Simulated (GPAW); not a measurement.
# 2H-TaSe2 monolayer: work function by functional and basis, part 2 of 2

Wanted: work functions and dipole of 2H-TaSe2 monolayer, with the cost of each level.

GPAW 26.7.0; GPAW, PAW setups; layer in a repeated cell with vacuum, relaxation of atoms and in-plane cell (the session's first sound run).

So far, upper work function (eV): step 3 (the slab's potential, PBE, GPAW) 5.39; step 6 (revPBE) 5.29; step 7 (LDA) 5.67; step 8 (GPAW, PAW setups) 5.60; step 9 (mode fd, grid spacing 0.18 Å, PBE, GPAW) 5.39.

**10. Atomic orbitals: mode = "lcao"**

Level of this step: GPAW, PAW setups; slab in vacuum (GPAW).

Atom-centred orbitals end a few angstrom from the surface, which tests how much the density's tail matters.

Contents of run.py:

```python
import json
import numpy as np
from ase import Atoms
from gpaw import GPAW

slab = Atoms(
    ['Se', 'Ta', 'Se'],
    positions=[
        [0.00000, 2.00608, 8.00000],
        [-0.00000, -0.00000, 9.67415],
        [0.00000, 2.00608, 11.34832]],
    cell=[[3.47462, 0.0, 0.0], [-1.73731, 3.00911, 0.0], [0.0, 0.0, 19.3483]],
    pbc=[True, True, False])

slab.calc = GPAW(mode='lcao', basis='dzp', h=0.18, xc='PBE', kpts={'size': (9, 9, 1), 'gamma': True},
                 occupations={'name': 'fermi-dirac', 'width': 0.05}, nbands='120%',
                 convergence={'density': 1e-05}, maxiter=200,
                 poissonsolver={'dipolelayer': 'xy'},
                 symmetry={'tolerance': 1e-3}, txt='slab.txt')
result = {}
energy = slab.get_potential_energy()
fermi = slab.calc.get_fermi_level()
v = slab.calc.get_electrostatic_potential().mean((0, 1)) - fermi
n = slab.calc.get_pseudo_density().mean((0, 1))
L = slab.cell[2, 2]
z = np.arange(len(v)) * L / len(v)
low, high = slab.positions[:, 2].min(), slab.positions[:, 2].max()
below, above = np.interp([low - 5.8, high + 5.8], z, v)
slopes = [np.interp(x, z, np.gradient(v, z)) for x in (low - 5.8, high + 5.8)]
eps = np.array([[slab.calc.get_eigenvalues(k, s) for k in range(len(slab.calc.get_ibz_k_points()))]
                for s in range(slab.calc.get_number_of_spins())]) - fermi
top, bottom = eps[eps < 0].max(), eps[eps > 0].min()
dipole = slab.get_dipole_moment()[2]
print(f'energy {energy:.4f} eV, Fermi level {fermi:.4f} eV, dipole {dipole:.5f} e A')
print(f'potential 5.8 A off the faces, from the Fermi level: lower {below:.4f} eV, upper {above:.4f} eV')
print(f'slope of the potential there: lower {slopes[0]:.5f}, upper {slopes[1]:.5f} eV/A')
print(f'nearest levels on the mesh: {top:.4f} and {bottom:.4f} eV')
print('magnetic moment', round(slab.get_magnetic_moment(), 3))
result.update(energy=energy, fermi=fermi, dipole=dipole, below=below, above=above, slopes=slopes, edges=[top, bottom],
              z=z.tolist(), v=v.tolist(), n=n.tolist(), positions=slab.positions.tolist(),
              forces=slab.get_forces(apply_constraint=False).tolist(), moments=slab.get_magnetic_moments().tolist())
json.dump(result, open('result.json', 'w'))
```

Started as:

```sh
$ OMP_NUM_THREADS=1 OPENBLAS_NUM_THREADS=1 python run.py
```

The program printed:

```text
energy -18.5283 eV, Fermi level -5.3582 eV, dipole 0.00015 e A
potential 5.8 A off the faces, from the Fermi level: lower 5.3595 eV, upper 5.3569 eV
slope of the potential there: lower -0.00000, upper -0.00000 eV/A
nearest levels on the mesh: -0.0022 and 0.0240 eV
magnetic moment 0.0
```

Elapsed: 41 s, on 1 thread of Arm Neoverse V1, shared host; peak memory 0.25 GiB.

Numbers from this step:

* dipole along the normal: 1.47e-4 e·Å
* levels nearest the Fermi level on the mesh: -0.002210, 0.02404 eV from the Fermi level
* upper work function: 5.357 eV
* lower work function: 5.359 eV

Electrostatic potential energy of an electron (without an applied field's), less the Fermi level, planar mean against z:

z (Å), electrostatic potential energy of an electron (without an applied field's), less the Fermi level, planar mean (eV) and a bar from the least value:
```
        0        5.4 ##############################
        1        5.4 ##############################
        2        5.4 ##############################
        3        5.4 ##############################
        4        5.4 ##############################
        5        5.4 ##############################
        6        5.3 ##############################
        7        3.0 ###########################
        8      -17.7 
        9       -6.9 ##############
       10      -14.4 ####
       11      -10.9 #########
       12       -1.3 #####################
       13        5.1 ##############################
       14        5.4 ##############################
       15        5.4 ##############################
       16        5.4 ##############################
       17        5.4 ##############################
       18        5.4 ##############################
       19        5.4 ##############################
```

The upper face's work function is 5.357 eV, against 5.392 eV in the first plane-wave PBE run at this geometry.

**11. The ladder**

Times are for 1 thread of Arm Neoverse V1, shared host. Results by setting:

| no. | run | upper work function (eV) | lower work function (eV) | time | memory (GiB) |
| --- | --- | --- | --- | --- | --- |
| 1 | pw | 5.392 | 5.395 | 25 s | 0.19 |
| 2 | RPBE | 5.288 | 5.290 | 26 s | 0.19 |
| 3 | vdW DF2 | 5.695 | 5.697 | 35 s | 0.34 |
| 4 | revPBE | 5.290 | 5.293 | 25 s | 0.19 |
| 5 | LDA | 5.671 | 5.673 | 24 s | 0.18 |
| 6 | optPBE vdW | 5.596 | 5.599 | 37 s | 0.34 |
| 7 | fd | 5.393 | 5.395 | 49 s | 0.35 |
| 8 | lcao | 5.357 | 5.359 | 41 s | 0.25 |

**12. Side by side**

Results and costs are gathered.

This step: comparison of work functions, dipole and cost (GPAW 26.7.0).

Ladder, by row:

| step | code | work function, upper (eV) | work function, lower (eV) | dipole (e Å) | wall time (s) | peak memory (GiB) | threads |
| --- | --- | --- | --- | --- | --- | --- | --- |
| pw | GPAW | 5.392 | 5.395 | 2.76e-4 | 24.85 | 0.19 | 1 |
| RPBE | GPAW | 5.288 | 5.29 | 2.75e-4 | 25.52 | 0.19 | 1 |
| vdW-DF2 | GPAW | 5.695 | 5.697 | 2.76e-4 | 34.88 | 0.34 | 1 |
| revPBE | GPAW | 5.29 | 5.293 | 2.75e-4 | 24.89 | 0.19 | 1 |
| LDA | GPAW | 5.671 | 5.673 | 2.79e-4 | 24.2 | 0.18 | 1 |
| optPBE-vdW | GPAW | 5.596 | 5.599 | 2.75e-4 | 36.83 | 0.34 | 1 |
| fd | GPAW | 5.393 | 5.395 | 1.46e-4 | 49.19 | 0.35 | 1 |
| lcao | GPAW | 5.357 | 5.359 | 1.47e-4 | 41.34 | 0.25 | 1 |

**13. Outcome**

```yaml
work_function_both_faces: 5.39 eV
dipole_along_the_normal: 2.8e-4 e Å, near the numerical noise
```

In words: With plane waves and PBE the work function is 5.39 eV on the upper face and 5.39 eV on the lower. Over the sound runs of the table the upper face's work function spans 5.288 (RPBE) to 5.695 eV (vdW-DF2). The small printed dipole stands for a step of -4.8 meV from the lower to the upper face, and the probes find -2.5 meV; values this small are near the numerical noise of both. The cell holds an odd number of electrons, so without spin polarisation it must come out metallic and without a moment, whatever its true state. The layer's cell and atoms come from the relaxation; spin-orbit coupling and temperature are left out.

[Logs are printed without paths, hosts, clocks, repeated set-up lines and the standing remarks that a program may print on its own settings, such as how far it seeks lower states.]

[Hosts, paths, dates, database ids (printed as entryN), source tags and the programs' standing remarks are cut or masked in the printed files.]
